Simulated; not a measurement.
# Sr2Hf (built on the sites of a database entry of HfBe2): phonon inputs changed

Which inputs matter for the phonons of Sr2Hf (built on the sites of a database entry of HfBe2), and which break the run?

Main program and level: unnamed code; DFT PBEsol, scalar-relativistic, plane waves, PAW.

The structure was built from a prototype and need not be the compound's stable phase.

### 1. The structure

It takes space group P6/mmm (No. 191, hexagonal). The conventional cell has a = 5.887 Å, b = 5.887 Å, c = 3.313 Å, α = 90.00°, β = 90.00°, γ = 120.00°. Nearest to Hf lie 2 Hf at 3.31 Å. Nearest to Sr lie 5 Sr at 3.31 to 3.40 Å. Farther neighbours are not listed.

### 2. Modes at Γ

The cell comes from relaxations at this level that are not shown. The zone centre comes first: it holds the modes that light can see, as far as symmetry allows. No field response is asked, since the mesh shows no gap.

File input.yaml:

```yaml
crystal:
  lattice:
    - [5.8871168484, 0.0, 0.0]
    - [-2.9435584242, 5.0983927457, 0.0]
    - [0.0, 0.0, 3.3132417562]
  atoms:
    - { symbol: Hf, position: [0.0, 0.0, 0.0] }
    - { symbol: Sr, position: [0.3333333333, 0.6666666667, 0.5] }
    - { symbol: Sr, position: [0.6666666667, 0.3333333333, 0.5] }
kpoints:
  mp_grid: { grid: [10, 10, 12] }
hamiltonian:
  xc: pbesol
scf:
  occupations: { method: methfessel_paxton, width: 0.2 }
output:
  eigenvalues: true
phonons:
  method: dfpt
```

Run with:

```console
$ dft run input.yaml --threads 8 --pin off --max-ram 14336MiB --backend cpu --events-out ev --progress --plain --runs-dir out
```

Numbers of over 12 decimals in the logs are rounded to 6 here.

The program printed:

```text
zone centre: on kpoints.mp_grid the ground state, and the responses unless they are solved on pairs of k-points, stand on 217 of the mesh's 1200 k-points, reduced under 4 symmetry operations, with k and −k counted as one. Each operation leaves every solved displacement unchanged or reverses it
Engine: dft, x86_64-unknown-linux-gnu
Pseudopotentials: kind: paw
Pseudopotential: Hf, paw, valence charge 26, recommended cutoff 420 eV (normal), Hf.paw
Pseudopotential: Sr, paw, valence charge 10, recommended cutoff 420 eV (normal), Sr.paw
Functional definition: PBEsol
  exchange = pbesol_x
  correlation = pbesol_c
Crystal: 3 atoms, lattice volume = 99.446 Å³
Basis set: ecut = 420 eV, 1955 PW (Γ), exchange–correlation on 80×80×48 points (8 copies of the dense FFT grid, shifted against one another)
Bands: 28, of which v1, the nominal top of the filled ones, is band 23 counted from 1 (22 counted from 0)
Symmetry: 24 space group operations
k-points: 217 of 1200 (irreducible under 4 space group operations, time reversal used)
Non-local potential: Hf, projectors of the file, l = 0: 3, l = 1: 2, l = 2: 2, l = 3: 3
Non-local potential: Sr, projectors of the file, l = 0: 3, l = 1: 2, l = 2: 2
PAW form: soft (Blöchl's): semilocal exchange-correlation on the pseudo side does not see the compensation charge
PAW frozen core: Hf, regenerated for the run's functional, and the local potential with it (the file was generated under x = pbe(κ = 0.804, μ = 0.219515), c = pbe(β = 0.066725))
PAW frozen core: Sr, regenerated for the run's functional, and the local potential with it (the file was generated under x = pbe(κ = 0.804, μ = 0.219515), c = pbe(β = 0.066725))
PAW one-centre angular grid: Hf, 590 points (default); XC on 64 Gauss nodes
PAW one-centre angular grid: Sr, 110 points (default); XC on 64 Gauss nodes
Initial density: superposition of atomic densities (neutral atoms: chi_scale 0, normalization atom), corrected by the library's trained network
Initial wavefunctions: pseudopotential atomic-orbital guess
Functional: x = pbesol(κ = 0.804, μ = 0.123457), c = pbesol(β = 0.046)
SCF iter   1: F=—  HF=-22580.272144 eV  |F-HF|=—  |Δ(HF+E_count)|=         —  Δρ=4.51e-3  dr2=2.52e-2  ethr=1.77e-3  ⟨swp⟩=7.1  Hψ=28468  notcnv=0
preconditioner: auto → Kerker (q_TF=auto, 2.399 Å⁻¹)  [metal: Δε(μ)=0.005 eV  Ē_g=12.888 eV  σ=0.200 eV  W_gap=0.02  n_scr=26 (ndim 8)  ℏωp=21.7 eV  f_vac=0.000  D(μ)=7.29/eV (n_scr^D=68)]
SCF iter   2: F=—  HF=-22580.272654 eV  |F-HF|=—  |Δ(HF+E_count)|=   5.09e-4  S|Δr|=    0.00e0  Δρ=2.84e-3  dr2=1.26e-2  ethr=5.48e-5  ⟨swp⟩=1.5  Hψ=8008  notcnv=0
SCF iter   3: F=—  HF=-22580.271362 eV  |F-HF|=—  |Δ(HF+E_count)|=   1.29e-3  S|Δr|=    0.00e0  Δρ=6.63e-4  dr2=3.52e-4  ethr=2.75e-5  ⟨swp⟩=2.0  Hψ=9846  notcnv=0
SCF iter   4: F=—  HF=-22580.271050 eV  |F-HF|=—  |Δ(HF+E_count)|=   3.12e-4  S|Δr|=    0.00e0  Δρ=4.07e-4  dr2=2.30e-4  ethr=7.66e-7  ⟨swp⟩=2.4  Hψ=11223  notcnv=0
SCF iter   5: F=—  HF=-22580.271024 eV  |F-HF|=—  |Δ(HF+E_count)|=   2.60e-5  S|Δr|=    0.00e0  Δρ=1.61e-4  dr2=6.84e-5  ethr=4.99e-7  ⟨swp⟩=2.0  Hψ=8567  notcnv=0
SCF iter   6: F=—  HF=-22580.271016 eV  |F-HF|=—  |Δ(HF+E_count)|=   8.53e-6  S|Δr|=    0.00e0  Δρ=5.52e-5  dr2=8.30e-6  ethr=1.49e-7  ⟨swp⟩=2.0  Hψ=8244  notcnv=0
SCF iter   7: F=—  HF=-22580.271007 eV  |F-HF|=—  |Δ(HF+E_count)|=   9.29e-6  S|Δr|=    0.00e0  Δρ=1.33e-5  dr2=2.67e-7  ethr=1.81e-8  ⟨swp⟩=2.1  Hψ=7872  notcnv=0
SCF iter   8: F=—  HF=-22580.271010 eV  |F-HF|=—  |Δ(HF+E_count)|=   3.79e-6  S|Δr|=    0.00e0  Δρ=2.75e-6  dr2=6.83e-9  ethr=5.81e-10  ⟨swp⟩=2.6  Hψ=10653  notcnv=0
SCF iter   9: F=—  HF=-22580.271010 eV  |F-HF|=—  |Δ(HF+E_count)|=  1.75e-10  S|Δr|=    0.00e0  Δρ=7.20e-7  dr2=5.67e-10  ethr=1.48e-11  ⟨swp⟩=2.2  Hψ=11006  notcnv=0
SCF iter  10: F=—  HF=-22580.271010 eV  |F-HF|=—  |Δ(HF+E_count)|=  2.91e-11  S|Δr|=    0.00e0  Δρ=1.87e-7  dr2=4.28e-11  ethr=1.23e-12  ⟨swp⟩=2.7  Hψ=10922  notcnv=0
SCF iter  11: F=-22580.271010 eV  HF=-22580.271010 eV  |F-HF|=7.28e-12  |Δ(HF+E_count)|=  1.46e-11  S|Δr|=    0.00e0  Δρ=3.93e-8  dr2=1.43e-12  ethr=1.00e-12  ⟨swp⟩=6.1  Hψ=30665  notcnv=0
the search or the solves at the SCF's close seem to have found levels that the self-consistency loop had missed (the run counts 1). By its estimate they hold under 1e-12 electrons; where the run keeps them, the occupations were computed again with them
SCF 1 converged in 11 iterations: F = -22580.271010 eV  dr2 = 1.43e-12
  greatest PAW one-centre occupation: 0.998 electrons in one spin orbital (limit 2), on the Hf atom at site 0 (counted from 0), in its partial waves of l = 3
DFPT response loops at Γ: preconditioner auto → Kerker (q_TF=auto, 2.399 Å⁻¹) (partly filled bands, converged f_vac=0.000); β = 1.00, the filter's whole step (`scf.mixing.beta` (0.50) is not read by the response loops under this deck's `scf.mixing.preconditioner`; to damp them name `kerker` or `kerker_dos`, under which they read `scf.mixing.beta`, and type it under 1.00, their step now; both keys bind the ground state too); Broyden in place of MSR1
SCF converged after 11 iterations
Stability not checked: this state was not tested for a lower state beside it, because cold or Methfessel-Paxton smearing, or corrected tetrahedra, fill the levels in a way that the test cannot read (fill_not_monotonic; see scf.lower_state_search)
Free energy (F): -22580.271010 eV
Harris-Foulkes:  -22580.271010 eV  (|F-HF|=7.28e-12)
Internal energy: -22580.256522 eV  (E = F + TS)
E sigma→0 (E₀):  -22580.267388 eV
Entropy (-TS):   -0.014488 eV (-4.829 meV/atom)
Fermi energy:    10.185853 eV
--- Per-component energies (eV) ---
  E_band       = -381.058112
  E_kinetic    = 911.706057
  E_local      = -8536.249727  (includes V_loc(G=0)·N_el)
  E_nonlocal   = -831.875062
  E_hartree    = 3660.661959
  E_xc         = -638.013722
  E_vxc        = -585.056980  (∫ρ·V_xc dr)
  E_paw        = -12094.854364  (= ΣΔE_a)
  E_vpaw       = 1339.093742  (= ΣTr[D̂ρ^β])
  E_aug_tail   = -0.000004  (compensation charges beyond the density's cutoff)
  E_ewald      = -5053.151445
  E_core_change = 1.519786  (= ΣΔE_core)
  E_smearing   = -0.014488  (= −TS)
  E_closure    = 0.000000  (closes the sum)
  Σ components = -22580.271010   (vs F -22580.271010, Δ=0.00e0)
--- Band table (eV; the first three rows and the last of 217) ---
  k-point 0: bands = [... 19 lower, 5.3000, 8.9802, 10.2917, 10.2917, 10.2974, 10.2974, 11.4362, 11.9094, ... 1 higher]
  k-point 1: bands = [... 19 lower, 5.4441, 9.1647, 10.2397, 10.2397, 10.2533, 10.2533, 11.7101, 12.0876, ... 1 higher]
  k-point 2: bands = [... 19 lower, 5.8569, 9.6633, 10.0925, 10.0925, 10.1169, 10.1169, 12.5013, 12.5812, ... 1 higher]
  k-point 216: bands = [... 19 lower, 8.3391, 9.1809, 9.6555, 10.0019, 10.3391, 10.5156, 11.3590, 11.4721, ... 1 higher]
--- Phonons (Γ-DFPT): 4 representative perturbations + reference, on 217 of 1200 k-points (Σ response iterations 12) ---
  k mesh reduced under 4 symmetry operations, with k and −k counted as one. Each operation leaves every solved displacement unchanged or reverses it
  ASR residual: 4.456e-5 → 0.000e0 eV/Å²; symmetrization residual: 1.321e-5 eV/Å²
  ASR residual per site (eV/Å²): 4.46e-5 3.95e-5 3.95e-5
  Γ frequencies (cm⁻¹): 0.00 0.00 0.00 24.84 77.84 77.84 87.96 131.70 131.70
  non-analytic LO–TO correction: not included (Born effective charges unavailable; polar crystals: no LO–TO splitting at Γ)
```

Wall time 27 s (8 threads of Intel Xeon Platinum 8488C (Sapphire Rapids), shared host); peak memory 2.1 GiB; 3.1 min of CPU time.

The column dr2 measures how far the density is from self-consistency, as an energy; F and HF (Harris–Foulkes) agree once it is small.

Numbers from this step:

```
volume per atom                                         : 33.15 Å³
gap on the k-mesh                                       : 0 eV
sum-rule residual before enforcement                    : 4.46e-5 eV/Å²
point group                                             : 6/mmm
highest optical mode at the zone centre (no LO-TO term) : 131.7 cm⁻¹
lowest optical zone-centre mode                         : 24.84 cm⁻¹
```

Patterns of degenerate modes are one choice out of their space. Modes at Γ, with each element's share of the kinetic energy:

```tsv
mode	frequency (cm⁻¹)	symmetry	Hf %	Sr %
1	0.0	acoustic	50	50
2	0.0	acoustic	50	50
3	0.0	acoustic	50	50
4	24.8	B1g	0	100
5	77.8	E1u	50	50
6	77.8	E1u	50	50
7	88.0	A2u	50	50
8	131.7	E2g	0	100
9	131.7	E2g	0	100
```

Displacements in mode 4 (24.8 cm⁻¹), the largest set to 1:
```
Hf1  0.00  0.00  0.00
Sr2  0.00  0.00 -1.00
Sr3  0.00  0.00  1.00
```

Displacements in mode 6 (77.8 cm⁻¹), the largest set to 1:
```
Hf1  0.00  0.98  0.00
Sr2  0.00 -1.00  0.00
Sr3  0.00 -1.00  0.00
```

Before it was imposed, the acoustic sum rule was missed by 4.5e-5 eV/Å². Small misses are needed for a sound result but don't prove that mesh and cutoff are converged. The lowest optical mode is real, 24.8 cm⁻¹.

### 3. The dispersion

Stability and thermal properties need the whole zone. Linear response on a 2×2×4 q mesh gives force constants as far as a supercell of that size would.

input.yaml: that of step 2 with these lines changed.

```diff
@@ -19 +19,9 @@
   method: dfpt
+  qmesh: [2, 2, 4]
+  temperatures: { t_max: 1000, t_step: 50 }
+  qpath:
+    path:
+      - [[0.0, 0.0, 0.0], [0.5, 0.0, 0.0], [0.33333333, 0.33333333, 0.0], [0.0, 0.0, 0.0], [0.0, 0.0, 0.5], [0.5, 0.0, 0.5], [0.33333333, 0.33333333, 0.5], [0.0, 0.0, 0.5]]
+      - [[0.5, 0.0, 0.5], [0.5, 0.0, 0.0]]
+      - [[0.33333333, 0.33333333, 0.5], [0.33333333, 0.33333333, 0.0]]
+    npoints: 10
```

The program printed:

```text
Warning: phonons: the dynamical matrix that this run interpolates holds no multipole term above the dipole-dipole one, and a site of this crystal is no centre of inversion, so its interpolated transverse optical and acoustic branches and sound speeds can stay off near Gamma, and the density of states and the thermodynamics with them. What a run solves at a wave vector of phonons.qpoints, Gamma apart, where the deck admits one, is free of this, and under fd what a larger phonons.supercell samples
[...]
Crystal: 3 atoms, lattice volume = 99.446 Å³
Basis set: ecut = 420 eV, 1955 PW (Γ), exchange–correlation on 80×80×48 points (8 copies of the dense FFT grid, shifted against one another)
Bands: 28, of which v1, the nominal top of the filled ones, is band 23 counted from 1 (22 counted from 0)
Symmetry: 24 space group operations
k-points: 98 of 1200
[...]
SCF iter   1: F=—  HF=-22580.272179 eV  |F-HF|=—  |Δ(HF+E_count)|=         —  Δρ=4.51e-3  dr2=2.52e-2  ethr=1.77e-3  ⟨swp⟩=7.0  Hψ=12801  notcnv=0
[...]
SCF iter  11: F=-22580.271010 eV  HF=-22580.271010 eV  |F-HF|=7.28e-12  |Δ(HF+E_count)|=    0.00e0  S|Δr|=    0.00e0  Δρ=3.81e-8  dr2=1.41e-12  ethr=1.00e-12  ⟨swp⟩=6.2  Hψ=14068  notcnv=0
[...]
SCF 1 converged in 11 iterations: F = -22580.271010 eV  dr2 = 1.41e-12
[...]
iter 1 solved again at ethr=4.63e-7 eV; its pass at ethr=3.10e-3 eV (dr2=2.13e-4 eV) is discarded
SCF iter   1: F=—  HF=-22580.271007 eV  |F-HF|=—  |Δ(HF+E_count)|=         —  Δρ=1.05e-6  dr2=1.75e-9  ethr=4.63e-7  ⟨swp⟩=3.4  Hψ=21014  notcnv=0
eigensolver tolerance schedule: the retry pair's looser diagonalisation over-reported the residual by 121654.75 of it (diagonalisation noise at an unbounded share of the residual, at the tolerance the schedule requests for it); recorded, not acted on — ethr = c·dr2/N_el stays at c = 1.0e-1
[...]
SCF iter   2: F=—  HF=-22580.271010 eV  |F-HF|=—  |Δ(HF+E_count)|=   3.81e-6  S|Δr|=    0.00e0  Δρ=7.99e-7  dr2=1.44e-9  ethr=3.80e-12  ⟨swp⟩=4.6  Hψ=9780  notcnv=0
[...]
SCF iter   6: F=-22580.271010 eV  HF=-22580.271010 eV  |F-HF|=7.28e-12  |Δ(HF+E_count)|=  7.28e-12  S|Δr|=    0.00e0  Δρ=8.70e-8  dr2=9.00e-12  ethr=1.00e-12  ⟨swp⟩=2.5  Hψ=7347  notcnv=0
SCF 2 converged in 6 iterations: F = -22580.271010 eV  dr2 = 9.00e-12
phonons: the bands overlap, so this run is a metal and interpolates without the dipole-dipole term. If the crystal is really an insulator or semiconductor, its LO-TO splitting is missing
NSCF: frozen V_eff on 98 k-points
WARN: eigensolver did not converge in 7 slots of this pass, the one above among them; of largest residual over every band (k=12): 1 band(s) unlocked (lowest unlocked band 27, counted from 0; max residual 4.70e-2 eV among the unlocked bands, 4.70e-2 eV over every band); of lowest unlocked band (k=11): band 27
[...]
DFPT response loops at q = (0, 0, 0) (fractional): preconditioner auto → Kerker (q_TF=auto, 2.399 Å⁻¹) (partly filled bands, converged f_vac=0.000); β = 1.00, the filter's whole step (`scf.mixing.beta` (0.50) is not read by the response loops under this deck's `scf.mixing.preconditioner`; to damp them name `kerker` or `kerker_dos`, under which they read `scf.mixing.beta`, and type it under 1.00, their step now; both keys bind the ground state too); Broyden in place of MSR1
[...]
SCF converged after 11 iterations
[...]
Free energy (F): -22580.271010 eV
[...]
Internal energy: -22580.256522 eV  (E = F + TS)
E sigma→0 (E₀):  -22580.267388 eV
Entropy (-TS):   -0.014488 eV (-4.829 meV/atom)
Fermi energy:    10.185853 eV
[...]
--- Band table (eV; the first three rows and the last of 98) ---
  k-point 0: bands = [... 19 lower, 5.3000, 8.9802, 10.2917, 10.2917, 10.2974, 10.2974, 11.4362, 11.9094, ... 1 higher]
  k-point 1: bands = [... 19 lower, 5.4441, 9.1647, 10.2397, 10.2397, 10.2533, 10.2533, 11.7101, 12.0876, ... 1 higher]
  k-point 2: bands = [... 19 lower, 5.8569, 9.6633, 10.0925, 10.0925, 10.1169, 10.1169, 12.5013, 12.5812, ... 1 higher]
  k-point 97: bands = [... 19 lower, 8.2549, 9.3589, 9.5685, 10.2372, 10.3968, 10.5277, 11.3744, 11.3819, ... 1 higher]
--- Phonons (Γ-DFPT): 4 representative perturbations + reference (Σ response iterations 12) ---
  ASR residual: 4.618e-5 → 0.000e0 eV/Å²; symmetrization residual: 1.548e-5 eV/Å²
  ASR residual per site (eV/Å²): 4.62e-5 2.35e-5 2.35e-5
  Γ frequencies (cm⁻¹): 0.00 0.00 0.00 24.84 77.84 77.84 87.96 131.70 131.70
--- Phonons (arbitrary-q DFPT): 6 irreducible q on the 2×2×4 mesh ---
  q = [0.0000, 0.0000, 0.0000] (star 1, of the zone-centre solve; hermiticity 9.42e-6, symmetrization 1.60e-11): -0.00 0.00 0.00 24.84 77.84 77.84 87.96 131.70 131.70
  q = [0.0000, 0.0000, 0.2500] (star 2, 4 solved perturbations in 1080 linear systems a pass and spin channel, the states on 372 of 1200 k-point pairs; hermiticity 3.52e-6, symmetrization 1.32e-11): 23.19 27.41 27.41 67.66 67.66 106.97 107.43 129.29 129.29
[...]
q = [0.0000, -0.5000, 0.0000] (star 3, 6 solved perturbations on 217 of 1200 k-point pairs; hermiticity 4.20e-5, symmetrization 8.34e-6): 25.17 33.32 35.88 41.34 43.01 61.74 75.09 117.79 131.59
[...]
sum rule: each row above includes the acoustic sum rule's correction from the zone centre's row sums; it moved no ω² by more than (0.27 cm⁻¹)²
  mesh force constants: q→R imaginary residual 6.60e-18; ASR residual 4.618e-5 → 0.000e0 eV/Å²; symmetrization residual 1.776e-15 eV/Å²
  interpolated dispersion: 93 rows × 9 modes
  density of states and harmonic sums: on the 12×12×20 q-mesh, interpolated from the force constants of a 2×2×4 supercell (no non-analytic term)
  largest difference from the sums on the solved wave vectors: F 1.88e-2 eV, S 3.15e-5 and C_V 1.27e-5 eV/K
  zero-point energy: 0.038319 eV/cell   skipped modes (ω ≤ 0): 145, of them read as no rigid motion or as one in doubt: 142 (7.090e-1 modes/cell left out, lowest -44.37 cm⁻¹)   left out of the sums: 7.89e-2 of the cell's modes: C_V's classical limit lies that fraction below 3 k_B per atom; for a crystal, a wire or a layer, F and S can be off by more, and a phonons.interpolated_qmesh denser along its periods is the remedy for the sampling
```

Elapsed: 3.2 min, on 8 threads; peak memory 2.7 GiB.

This step gave:

```
sum-rule residual before enforcement                    : 4.62e-5 eV/Å²
lowest frequency on the path                            : -44.37 cm⁻¹
highest frequency on the path or at a solved wavevector : 152.3 cm⁻¹
lowest mode on the q mesh (acoustic modes at Γ apart)   : -39.74 cm⁻¹
```

Frequencies (cm⁻¹) solved at each irreducible wavevector; negative means imaginary. Frequencies by wavevector, by row:

```tsv
q in reciprocal lattice units	star	mode 1	mode 2	mode 3	mode 4	mode 5	mode 6	mode 7	mode 8	mode 9
0 0 0	1	0	0	0	24.8	77.8	77.8	88	131.7	131.7
0 0 0.25	2	23.2	27.4	27.4	67.7	67.7	107	107.4	129.3	129.3
0 0 -0.5	1	25.8	41.6	41.6	56.4	56.4	126.8	126.8	150.7	152.3
0 -0.5 0	3	25.2	33.3	35.9	41.3	43	61.7	75.1	117.8	131.6
0 -0.5 0.25	6	20.9	25.6	26.3	45.2	59.9	100.1	105	112.1	129.5
0 -0.5 -0.5	3	-39.7	-26.3	26.1	37.4	45.3	93	122.8	145	147.8
```

Symmetry leaves 6 wavevectors to solve. The lowest mode among them, the acoustic zeros apart, lies at q = (0, -0.5, -0.5) and is imaginary, 39.7i cm⁻¹, so the energy falls along it. Between them the interpolated path dips to 44i cm⁻¹.

(Continued in part 2 of 2.)

[Logs are printed without paths, hosts, clocks, repeated set-up lines and the standing remarks that a program may print on its own settings, such as how far it seeks lower states.]

[Hosts, paths, dates, database ids (printed as entryN), source tags and the programs' standing remarks are cut or masked in the printed files.]
